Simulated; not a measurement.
# Dielectric response of LiF (110) films, part 4 of 7

How well do thin rocksalt LiF (110) films screen a perpendicular field?

Plane-wave DFT, PBEsol, built-in PAW (the session's first sound run).

So far, equivalent conductor thickness p/(ε₀AE) (Å): step 6 (response with the atoms held, 10 atoms, units 5) 4.06; step 9 (ions relaxed) 7.05; step 14 (12 atoms, units 6) 4.79.

### 17. Single point, 16 atoms, units 8, field 0.05 V/Å

Input file input.yaml:

```yaml
crystal:
  lattice:
    - [2.84964033, 0.0, 0.0]
    - [0.0, 4.03, 0.0]
    - [0.0, 0.0, 27.9737411486]
  atoms:
    - { symbol: Li, position: [0.5, 0.5, 0.3291851647] }
    - { symbol: F, position: [0.5, 0.0, 0.324600244] }
    - { symbol: Li, position: [0.0, 0.0, 0.3701305456] }
    - { symbol: F, position: [0.0, 0.5, 0.3726858116] }
    - { symbol: Li, position: [0.5, 0.5, 0.4256488318] }
    - { symbol: F, position: [0.5, 0.0, 0.4244662461] }
    - { symbol: Li, position: [0.0, 0.0, 0.4738677692] }
    - { symbol: F, position: [0.0, 0.5, 0.4746268844] }
    - { symbol: Li, position: [0.5, 0.5, 0.5261322312] }
    - { symbol: F, position: [0.5, 0.0, 0.5253731152] }
    - { symbol: Li, position: [0.0, 0.0, 0.5743511682] }
    - { symbol: F, position: [0.0, 0.5, 0.5755337538] }
    - { symbol: Li, position: [0.5, 0.5, 0.6298694548] }
    - { symbol: F, position: [0.5, 0.0, 0.6273141883] }
    - { symbol: Li, position: [0.0, 0.0, 0.670814835] }
    - { symbol: F, position: [0.0, 0.5, 0.675399756] }
kpoints:
  mp_grid: { grid: [10, 6, 1] }
hamiltonian:
  xc: pbesol
scf:
  occupations: { method: fixed }
  convergence: { dr2_threshold: 1.0e-10 }
efield:
  axis: 3
  dipole_correction: true
  ramp_position: 0.97
  ramp_width: 0.06
  amplitude: 0.05
output:
  write_potential: true
  write_density: true
  volumetric_format: npy
```

The run is started by

```
$ dft run input.yaml --threads 4 --pin off --max-ram 16384MiB --backend cpu --events-out ev --progress --plain --runs-dir out
```

Numbers of over 12 decimals in the logs are rounded to 6 here.

Log:

```text
[...]
Crystal: 16 atoms, lattice volume = 321.252 Å³
Basis set: ecut = 420 eV, 6313 PW (Γ)
Bands: 56, of which v1, the nominal top of the filled ones, is band 40 counted from 1 (39 counted from 0)
Symmetry: 4 space group operations
k-points: 24 of 60
[...]
k-point 0: bands = [... 36 lower, -4.2668, -4.1601, -3.7416, -3.5082, 2.4509, 2.8301, 3.5485, 4.3321, ... 12 higher]
  k-point 1: bands = [... 36 lower, -4.2795, -4.1357, -3.7533, -3.5196, 2.6888, 3.0672, 3.8030, 4.5850, ... 12 higher]
  k-point 2: bands = [... 36 lower, -4.3148, -4.0995, -3.7767, -3.5422, 3.3688, 3.7402, 4.5557, 5.3197, ... 12 higher]
  k-point 23: bands = [... 36 lower, -4.4725, -4.2741, -4.2151, -4.0147, 5.8120, 6.0222, 6.9770, 7.0028, ... 12 higher]
[key lines of the parts left out:]
SCF converged after 12 iterations
Free energy (F): -8051.271958 eV
Fermi energy:    -3.508172 eV
Dipole field:    D = 0.011189 V/Å  (p = 0.019864 e·Å, saw-weighted, corrected)
```

Elapsed: 17 s, on 4 threads of Arm Neoverse V1, shared host; peak memory 0.91 GiB; 67 s of CPU time.

The dipole is 0.0199 e·Å, and the gap on the mesh 5.959 eV.

### 18. Atoms held, 16 atoms, units 8, field -0.05 V/Å

input.yaml: that of step 17 with these lines changed.

```diff
@@ -34,3 +34,3 @@
   ramp_width: 0.06
-  amplitude: 0.05
+  amplitude: -0.05
 output:
```

Log:

```text
[...]
Crystal: 16 atoms, lattice volume = 321.252 Å³
Basis set: ecut = 420 eV, 6313 PW (Γ)
Bands: 56, of which v1, the nominal top of the filled ones, is band 40 counted from 1 (39 counted from 0)
Symmetry: 4 space group operations
k-points: 24 of 60
[...]
k-point 0: bands = [... 36 lower, -4.2671, -4.1606, -3.7410, -3.5087, 2.4512, 2.8298, 3.5502, 4.3310, ... 12 higher]
  k-point 1: bands = [... 36 lower, -4.2796, -4.1362, -3.7528, -3.5201, 2.6891, 3.0669, 3.8047, 4.5839, ... 12 higher]
  k-point 2: bands = [... 36 lower, -4.3144, -4.1000, -3.7761, -3.5428, 3.3690, 3.7399, 4.5573, 5.3185, ... 12 higher]
  k-point 23: bands = [... 36 lower, -4.4724, -4.2748, -4.2145, -4.0153, 5.8113, 6.0229, 6.9780, 7.0018, ... 12 higher]
[key lines of the parts left out:]
SCF converged after 12 iterations
Free energy (F): -8051.271959 eV
Fermi energy:    -3.508720 eV
Dipole field:    D = -0.011197 V/Å  (p = -0.019879 e·Å, saw-weighted, corrected)
```

It took 17 s on 4 threads; peak memory 0.91 GiB; 67 s of CPU time.

The dipole is -0.0199 e·Å, and the gap on the mesh 5.960 eV.

### 19. Response with the atoms held, 16 atoms, units 8

This step: plane-wave DFT, PBEsol, built-in PAW; response to a field along the normal, atoms held.

Local field over the applied field, running mean. From the potentials at -0.05 and 0.05 V/Å; running mean over 1.425 Å, taken twice. Local field over applied field against z:

```
z (Å)  local field over applied field
  4.5                           1.000
  5.0                           1.000
  5.5                           0.999
  6.0                           0.995
  6.5                           0.984
  7.0                           0.954
  7.5                           0.884
  8.0                           0.769
  8.5                           0.629
  9.0                           0.512
  9.5                           0.453
 10.0                           0.450
 10.5                           0.470
 11.0                           0.485
 11.5                           0.486
 12.0                           0.480
 12.5                           0.476
 13.0                           0.477
 13.5                           0.481
 14.0                           0.482
 14.5                           0.480
 15.0                           0.477
 15.5                           0.476
 16.0                           0.480
 16.5                           0.486
 17.0                           0.485
 17.5                           0.469
 18.0                           0.449
 18.5                           0.454
 19.0                           0.517
 19.5                           0.636
 20.0                           0.776
 20.5                           0.889
 21.0                           0.956
 21.5                           0.985
 22.0                           0.995
 22.5                           0.999
 23.0                           1.000
 23.5                           1.000
```

The induced dipole is that of a conductor 6.26 Å thick.

### 20. Field on, atoms free, 16 atoms, units 8, field 0.05 V/Å

This step: plane-wave DFT, PBEsol, built-in PAW.

The same pair of relaxations in the field for this thickness.

input.yaml: that of step 18 with these lines changed.

```diff
@@ -34,3 +34,6 @@
   ramp_width: 0.06
-  amplitude: -0.05
+  amplitude: 0.05
+relax:
+  f_tol: 0.0006
+  max_steps: 70
 output:
```

Log:

```text
[...]
Crystal: 16 atoms, lattice volume = 321.252 Å³
Basis set: ecut = 420 eV, 6313 PW (Γ), exchange–correlation on 40×54×384 points (8 copies of the dense FFT grid, shifted against one another)
Bands: 56, of which v1, the nominal top of the filled ones, is band 40 counted from 1 (39 counted from 0)
Symmetry: 4 space group operations
k-points: 24 of 60
[...]
- { symbol: F, position: [0.0, 0.5, 0.474576] }
    - { symbol: Li, position: [0.5, 0.5, 0.526189] }
    - { symbol: F, position: [0.5, 0.0, 0.525315] }
    - { symbol: Li, position: [0.0, 0.0, 0.574419] }
    - { symbol: F, position: [0.0, 0.5, 0.575460] }
    - { symbol: Li, position: [0.5, 0.5, 0.629904] }
    - { symbol: F, position: [0.5, 0.0, 0.627277] }
    - { symbol: Li, position: [0.0, 0.0, 0.670897] }
    - { symbol: F, position: [0.0, 0.5, 0.675306] }
[key lines of the parts left out:]
SCF converged after 5 iterations
Free energy (F): -8051.272136 eV
Fermi energy:    -3.603231 eV
Dipole field:    D = 0.019155 V/Å  (p = 0.034008 e·Å, saw-weighted, corrected)
```

Wall time 36 s (4 threads); peak memory 0.82 GiB.

No atom moved by 0.005 Å in the relaxation.

The relaxation took 4 steps and lowered the energy by 3.5e-4 eV; the largest force on the free atoms ends at 3.7e-4 eV/Å.

The dipole is 0.0340 e·Å, and the gap on the mesh 6.162 eV.

### 21. Field on, atoms free, 16 atoms, units 8, field -0.05 V/Å

The opposite sign, again from the field-free geometry; the difference of the two cancels what relaxes without a field.

input.yaml: that of step 20 with these lines changed.

```diff
@@ -34,3 +34,3 @@
   ramp_width: 0.06
-  amplitude: 0.05
+  amplitude: -0.05
 relax:
```

Log:

```text
[...]
Crystal: 16 atoms, lattice volume = 321.252 Å³
Basis set: ecut = 420 eV, 6313 PW (Γ), exchange–correlation on 40×54×384 points (8 copies of the dense FFT grid, shifted against one another)
Bands: 56, of which v1, the nominal top of the filled ones, is band 40 counted from 1 (39 counted from 0)
Symmetry: 4 space group operations
k-points: 24 of 60
[...]
- { symbol: F, position: [0.0, 0.5, 0.474685] }
    - { symbol: Li, position: [0.5, 0.5, 0.526078] }
    - { symbol: F, position: [0.5, 0.0, 0.525424] }
    - { symbol: Li, position: [0.0, 0.0, 0.574272] }
    - { symbol: F, position: [0.0, 0.5, 0.575607] }
    - { symbol: Li, position: [0.5, 0.5, 0.629838] }
    - { symbol: F, position: [0.5, 0.0, 0.627337] }
    - { symbol: Li, position: [0.0, 0.0, 0.670719] }
    - { symbol: F, position: [0.0, 0.5, 0.675492] }
[key lines of the parts left out:]
SCF converged after 5 iterations
Free energy (F): -8051.272136 eV
Fermi energy:    -3.603230 eV
Dipole field:    D = -0.019155 V/Å  (p = -0.034008 e·Å, saw-weighted, corrected)
```

Elapsed: 36 s, on 4 threads; peak memory 0.82 GiB.

No atom moved by 0.005 Å in the relaxation.

The relaxation took 4 steps and lowered the energy by 3.5e-4 eV; the largest force on the free atoms ends at 3.7e-4 eV/Å.

The dipole is -0.0340 e·Å, and the gap on the mesh 6.162 eV.

### 22. Response with the atoms relaxed, 16 atoms, units 8

This step: plane-wave DFT, PBEsol, built-in PAW; response to a field along the normal, atoms relaxed.

The local field over applied field oscillates, so the rows of the table below give means over windows of 1 Å about each position, cut where the curve ends. Its maxima inside the range that stand out by 2 % of the span (Å: value): 11.2: 0.182, 14.0: 0.147, 16.8: 0.182. Its minima: 9.8: 0.0184, 12.5: 0.0605, 15.4: 0.0605, 18.2: 0.0184.

Local field over the applied field, running mean. From the potentials at -0.05 and 0.05 V/Å; running mean over 1.425 Å, taken twice. Local field over applied field against z; means over each step:

```
z (Å)  local field over applied field
    5                           0.999
    6                           0.993
    7                           0.898
    8                           0.566
    9                           0.216
   10                          0.0400
   11                           0.156
   12                           0.109
   13                          0.0828
   14                           0.137
   15                          0.0813
   16                           0.112
   17                           0.154
   18                          0.0390
   19                           0.225
   20                           0.576
   21                           0.904
   22                           0.994
   23                           1.000
```

The induced dipole is that of a conductor 10.72 Å thick.

### 23. Relaxing the film, 18 atoms, units 9

This step: plane-wave DFT, PBEsol, built-in PAW.

System of this step: LiF (110), 9 units. The cell holds 18 atoms: 9 Li and 9 F. Cell: a = 2.850 Å, b = 4.030 Å, c = 29.399 Å, α = 90.0°, β = 90.0°, γ = 90.0°. It derives from LiF (rocksalt LiF). Vacuum lies along c.

The next thickness, treated alike, so that differences show the interior and the faces cancel.

Input file input.yaml:

```yaml
crystal:
  lattice:
    - [2.84964033, 0.0, 0.0]
    - [0.0, 4.03, 0.0]
    - [0.0, 0.0, 29.3985613127]
  atoms:
    - { symbol: Li, position: [0.5, 0.5, 0.3061374298] }
    - { symbol: F, position: [0.5, 0.0, 0.3061374298] }
    - { symbol: Li, position: [0.0, 0.0, 0.3546030723] }
    - { symbol: F, position: [0.0, 0.5, 0.3546030723] }
    - { symbol: Li, position: [0.5, 0.5, 0.4030687149] }
    - { symbol: F, position: [0.5, 0.0, 0.4030687149] }
    - { symbol: Li, position: [0.0, 0.0, 0.4515343574] }
    - { symbol: F, position: [0.0, 0.5, 0.4515343574] }
    - { symbol: Li, position: [0.5, 0.5, 0.5] }
    - { symbol: F, position: [0.5, 0.0, 0.5] }
    - { symbol: Li, position: [0.0, 0.0, 0.5484656426] }
    - { symbol: F, position: [0.0, 0.5, 0.5484656426] }
    - { symbol: Li, position: [0.5, 0.5, 0.5969312851] }
    - { symbol: F, position: [0.5, 0.0, 0.5969312851] }
    - { symbol: Li, position: [0.0, 0.0, 0.6453969277] }
    - { symbol: F, position: [0.0, 0.5, 0.6453969277] }
    - { symbol: Li, position: [0.5, 0.5, 0.6938625702] }
    - { symbol: F, position: [0.5, 0.0, 0.6938625702] }
kpoints:
  mp_grid: { grid: [10, 6, 1] }
hamiltonian:
  xc: pbesol
scf:
  occupations: { method: fixed }
  convergence: { dr2_threshold: 1.0e-09 }
efield:
  axis: 3
  dipole_correction: true
  ramp_position: 0.97
  ramp_width: 0.06
relax:
  f_tol: 0.003
  max_steps: 100
output:
  write_potential: true
  write_density: true
  volumetric_format: npy
```

Log:

```text
[...]
Crystal: 18 atoms, lattice volume = 337.615 Å³
Basis set: ecut = 420 eV, 6631 PW (Γ), exchange–correlation on 40×54×400 points (8 copies of the dense FFT grid, shifted against one another)
Bands: 63, of which v1, the nominal top of the filled ones, is band 45 counted from 1 (44 counted from 0)
Symmetry: 4 space group operations
k-points: 24 of 60
[...]
- { symbol: F, position: [0.0, 0.500000, 0.548161] }
    - { symbol: Li, position: [0.5, 0.500000, 0.594940] }
    - { symbol: F, position: [0.5, -4.1624832971354546e-19, 0.595903] }
    - { symbol: Li, position: [0.0, 8.652139763603993e-19, 0.647534] }
    - { symbol: F, position: [0.0, 0.500000, 0.645176] }
    - { symbol: Li, position: [0.5, 0.500000, 0.686592] }
    - { symbol: F, position: [0.5, -1.192781884003228e-18, 0.690917] }
[key lines of the parts left out:]
SCF converged after 6 iterations
Free energy (F): -9057.825865 eV
Fermi energy:    -3.367516 eV
Dipole field:    D = 0.000000 V/Å  (p = 0.000000 e·Å, saw-weighted, corrected)
Work function:   Φ+ = 7.1998 eV   Φ− = 7.1998 eV
```

Run time: 65 s. Hardware: 4 threads; peak memory 0.92 GiB.

Step by step:

```
step  energy less that of the first step (eV)  largest force component (eV/Å)
   1                                   0.0000                          0.7071
   2                                  -0.0877                          0.3737
   3                                  -0.1731                          0.1080
   4                                  -0.1806                          0.0389
   5                                  -0.1812                          0.0149
   6                                  -0.1812                          0.0007
```

Forces are held to the 4 operations that the run works with; a distortion that breaks them can't arise in this run.

The atoms that moved most (Å):

```
atom     dx     dy      dz  length
 Li1  0.000  0.000   0.214   0.214
Li17  0.000  0.000  -0.214   0.214
  F2  0.000  0.000   0.087   0.087
 F18  0.000  0.000  -0.087   0.087
Li15  0.000  0.000   0.063   0.063
 Li3  0.000  0.000  -0.063   0.063
 Li5  0.000  0.000   0.059   0.059
Li13  0.000  0.000  -0.059   0.059
```

The relaxation took 6 steps and lowered the energy by 0.18 eV; the largest force on the free atoms ends at 6.8e-4 eV/Å.

The gap is 6.26 eV, with the valence edge 7.20 eV and the conduction edge 0.94 eV under the upper vacuum level.

### 24. The relaxed film, single point, 18 atoms, units 9

The next thickness, treated alike, so that differences show the interior and the faces cancel.

Input file input.yaml:

```yaml
crystal:
  lattice:
    - [2.84964033, 0.0, 0.0]
    - [0.0, 4.03, 0.0]
    - [0.0, 0.0, 29.3985613127]
  atoms:
    - { symbol: Li, position: [0.5, 0.5, 0.3134076223] }
    - { symbol: F, position: [0.5, 0.0, 0.309082935] }
    - { symbol: Li, position: [0.0, 0.0, 0.3524664773] }
    - { symbol: F, position: [0.0, 0.5, 0.3548241907] }
    - { symbol: Li, position: [0.5, 0.5, 0.4050598126] }
    - { symbol: F, position: [0.5, 0.0, 0.4040966158] }
    - { symbol: Li, position: [0.0, 0.0, 0.4514576018] }
    - { symbol: F, position: [0.0, 0.5, 0.4518391177] }
    - { symbol: Li, position: [0.5, 0.5, 0.4999999998] }
    - { symbol: F, position: [0.5, 0.0, 0.4999999998] }
    - { symbol: Li, position: [0.0, 0.0, 0.5485423982] }
    - { symbol: F, position: [0.0, 0.5, 0.5481608822] }
    - { symbol: Li, position: [0.5, 0.5, 0.5949401875] }
    - { symbol: F, position: [0.5, 0.0, 0.5959033842] }
    - { symbol: Li, position: [0.0, 0.0, 0.647533523] }
    - { symbol: F, position: [0.0, 0.5, 0.6451758093] }
    - { symbol: Li, position: [0.5, 0.5, 0.6865923777] }
    - { symbol: F, position: [0.5, 0.0, 0.6909170652] }
kpoints:
  mp_grid: { grid: [10, 6, 1] }
hamiltonian:
  xc: pbesol
scf:
  occupations: { method: fixed }
  convergence: { dr2_threshold: 1.0e-09 }
efield:
  axis: 3
  dipole_correction: true
  ramp_position: 0.97
  ramp_width: 0.06
output:
  eigenvalues: true
  write_potential: true
  write_density: true
  volumetric_format: npy
```

Log:

```text
[...]
Crystal: 18 atoms, lattice volume = 337.615 Å³
Basis set: ecut = 420 eV, 6631 PW (Γ)
Bands: 63, of which v1, the nominal top of the filled ones, is band 45 counted from 1 (44 counted from 0)
Symmetry: 4 space group operations
k-points: 24 of 60
[...]
k-point 1: bands = [... 41 lower, -3.9815, -3.9631, -3.3794, -3.3793, 3.1271, 3.1321, 4.1967, 4.7301, ... 14 higher]
  k-point 2: bands = [... 41 lower, -3.9546, -3.9496, -3.4020, -3.4020, 3.8039, 3.8070, 4.9546, 5.4632, ... 14 higher]
  k-point 23: bands = [... 41 lower, -4.1340, -4.1310, -3.9017, -3.8022, 6.1067, 6.2403, 6.9484, 7.3614, ... 14 higher]
[key lines of the parts left out:]
SCF converged after 9 iterations
Free energy (F): -9057.826037 eV
Fermi energy:    -3.367913 eV
Dipole field:    D = 0.000000 V/Å  (p = 0.000000 e·Å, saw-weighted, corrected)
Work function:   Φ+ = 7.2002 eV   Φ− = 7.2002 eV
```

It took 19 s on 4 threads; peak memory 1 GiB.

The gap is 6.26 eV, with the valence edge 7.20 eV and the conduction edge 0.94 eV under the upper vacuum level.

### 25. Single point, 18 atoms, units 9, field 0.05 V/Å

input.yaml: that of step 24 with these lines changed.

```diff
@@ -30,3 +30,3 @@
   occupations: { method: fixed }
-  convergence: { dr2_threshold: 1.0e-09 }
+  convergence: { dr2_threshold: 1.0e-10 }
 efield:
@@ -36,4 +36,4 @@
   ramp_width: 0.06
+  amplitude: 0.05
 output:
-  eigenvalues: true
   write_potential: true
```

Log:

```text
[...]
Crystal: 18 atoms, lattice volume = 337.615 Å³
Basis set: ecut = 420 eV, 6631 PW (Γ)
Bands: 63, of which v1, the nominal top of the filled ones, is band 45 counted from 1 (44 counted from 0)
Symmetry: 4 space group operations
k-points: 24 of 60
[...]
k-point 0: bands = [... 41 lower, -3.9964, -3.8842, -3.5013, -3.2346, 2.6833, 3.0961, 3.7844, 4.5830, ... 14 higher]
  k-point 1: bands = [... 41 lower, -4.0188, -3.8610, -3.5129, -3.2458, 2.9212, 3.3332, 4.0388, 4.8367, ... 14 higher]
  k-point 2: bands = [... 41 lower, -4.0715, -3.8264, -3.5359, -3.2682, 3.6009, 4.0060, 4.7913, 5.5723, ... 14 higher]
  k-point 23: bands = [... 41 lower, -4.2032, -4.0025, -3.9755, -3.7252, 6.0317, 6.3119, 6.9434, 7.3607, ... 14 higher]
[key lines of the parts left out:]
SCF converged after 12 iterations
Free energy (F): -9057.826592 eV
Fermi energy:    -3.234572 eV
Dipole field:    D = 0.011902 V/Å  (p = 0.022206 e·Å, saw-weighted, corrected)
```

Wall time 22 s (4 threads); peak memory 1 GiB; 87 s of CPU time.

The dipole is 0.0222 e·Å, and the gap on the mesh 5.918 eV.

### 26. Atoms held, 18 atoms, units 9, field -0.05 V/Å

input.yaml: that of step 25 with these lines changed.

```diff
@@ -36,3 +36,3 @@
   ramp_width: 0.06
-  amplitude: 0.05
+  amplitude: -0.05
 output:
```

Log:

```text
[...]
Crystal: 18 atoms, lattice volume = 337.615 Å³
Basis set: ecut = 420 eV, 6631 PW (Γ)
Bands: 63, of which v1, the nominal top of the filled ones, is band 45 counted from 1 (44 counted from 0)
Symmetry: 4 space group operations
k-points: 24 of 60
[...]
k-point 0: bands = [... 41 lower, -3.9964, -3.8842, -3.5013, -3.2346, 2.6833, 3.0961, 3.7844, 4.5830, ... 14 higher]
  k-point 1: bands = [... 41 lower, -4.0188, -3.8610, -3.5129, -3.2458, 2.9212, 3.3332, 4.0388, 4.8367, ... 14 higher]
  k-point 2: bands = [... 41 lower, -4.0715, -3.8264, -3.5359, -3.2682, 3.6009, 4.0060, 4.7913, 5.5723, ... 14 higher]
  k-point 23: bands = [... 41 lower, -4.2032, -4.0025, -3.9755, -3.7252, 6.0317, 6.3119, 6.9434, 7.3607, ... 14 higher]
[key lines of the parts left out:]
SCF converged after 12 iterations
Free energy (F): -9057.826592 eV
Fermi energy:    -3.234571 eV
Dipole field:    D = -0.011902 V/Å  (p = -0.022206 e·Å, saw-weighted, corrected)
```

The job ended after 22 s (4 threads; peak memory 1 GiB; 87 s of CPU time).

The dipole is -0.0222 e·Å, and the gap on the mesh 5.918 eV.

(Continued in part 5 of 7.)

[Logs are printed without paths, hosts, clocks, repeated set-up lines and the standing remarks that a program may print on its own settings, such as how far it seeks lower states.]

[Hosts, paths, dates, database ids (printed as entryN), source tags and the programs' standing remarks are cut or masked in the printed files.]

[Maps of the electrostatic potential energy from the program leave out the sawtooth potential of an applied field or a dipole correction, so their vacuum need not be flat; planar profiles and work functions include it.]
